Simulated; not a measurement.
Computed results, one entry a study.

```
! title: SnTe2 (model cell, started as fluorite): phonons and vibrational spectra
! method: DFT PBE, scalar-relativistic, plane waves, PAW
! program: unnamed code
! settings of one run: cutoff 420 eV, 12×12×12 k-mesh, 4×4×4 q-mesh, Methfessel-Paxton occupations, smearing width 0.2 eV
! cost: 5 runs, 33 min in all on 4 threads of Arm Neoverse V2, shared host (the runs of this entry)
! notes: The structure was built from a prototype and need not be the compound’s stable phase. The program’s warnings: eigensolver not converged, phonon interpolation lacks quadrupole term and slots ram shed. With no gap, or one that is small against the smearing, the frequencies hang on the k mesh and the smearing, most of all near Kohn anomalies. Spin-orbit coupling is left out, which can matter for the heavy elements here. A phonon run warned that its eigensolver left some bands unconverged in a pass. The starting cell was built on a prototype and not taken from a measurement, so the phase need not exist. [rest of the remark cut]
! space group after relaxation (within 0.01 Å): Fm-3m
! volume per atom: 34.4 Å³
! electronic character: no gap on this mesh
! highest optical mode at the zone centre (no LO-TO term): 74.3 cm⁻¹
! lowest optical zone-centre mode: 66.3 cm⁻¹
! lowest mode on the q mesh (acoustic modes at Γ apart): -67.0 cm⁻¹
! highest frequency on the path or at a solved wavevector: 78.9 cm⁻¹
! imaginary modes on the 4×4×4 q mesh: yes
CELL_PARAMETERS angstrom
0.00000 3.72275 3.72275
3.72275 0.00000 3.72275
3.72275 3.72275 0.00000
ATOMIC_POSITIONS crystal
Sn 0.00000 0.00000 0.00000
Te 0.25000 0.25000 0.25000
Te 0.75000 0.75000 0.75000
```

[Logs are printed without paths, hosts, clocks, repeated set-up lines and the standing remarks that a program may print on its own settings, such as how far it seeks lower states.]

[Hosts, paths, dates, database ids (printed as entryN), source tags and the programs' standing remarks are cut or masked in the printed files.]
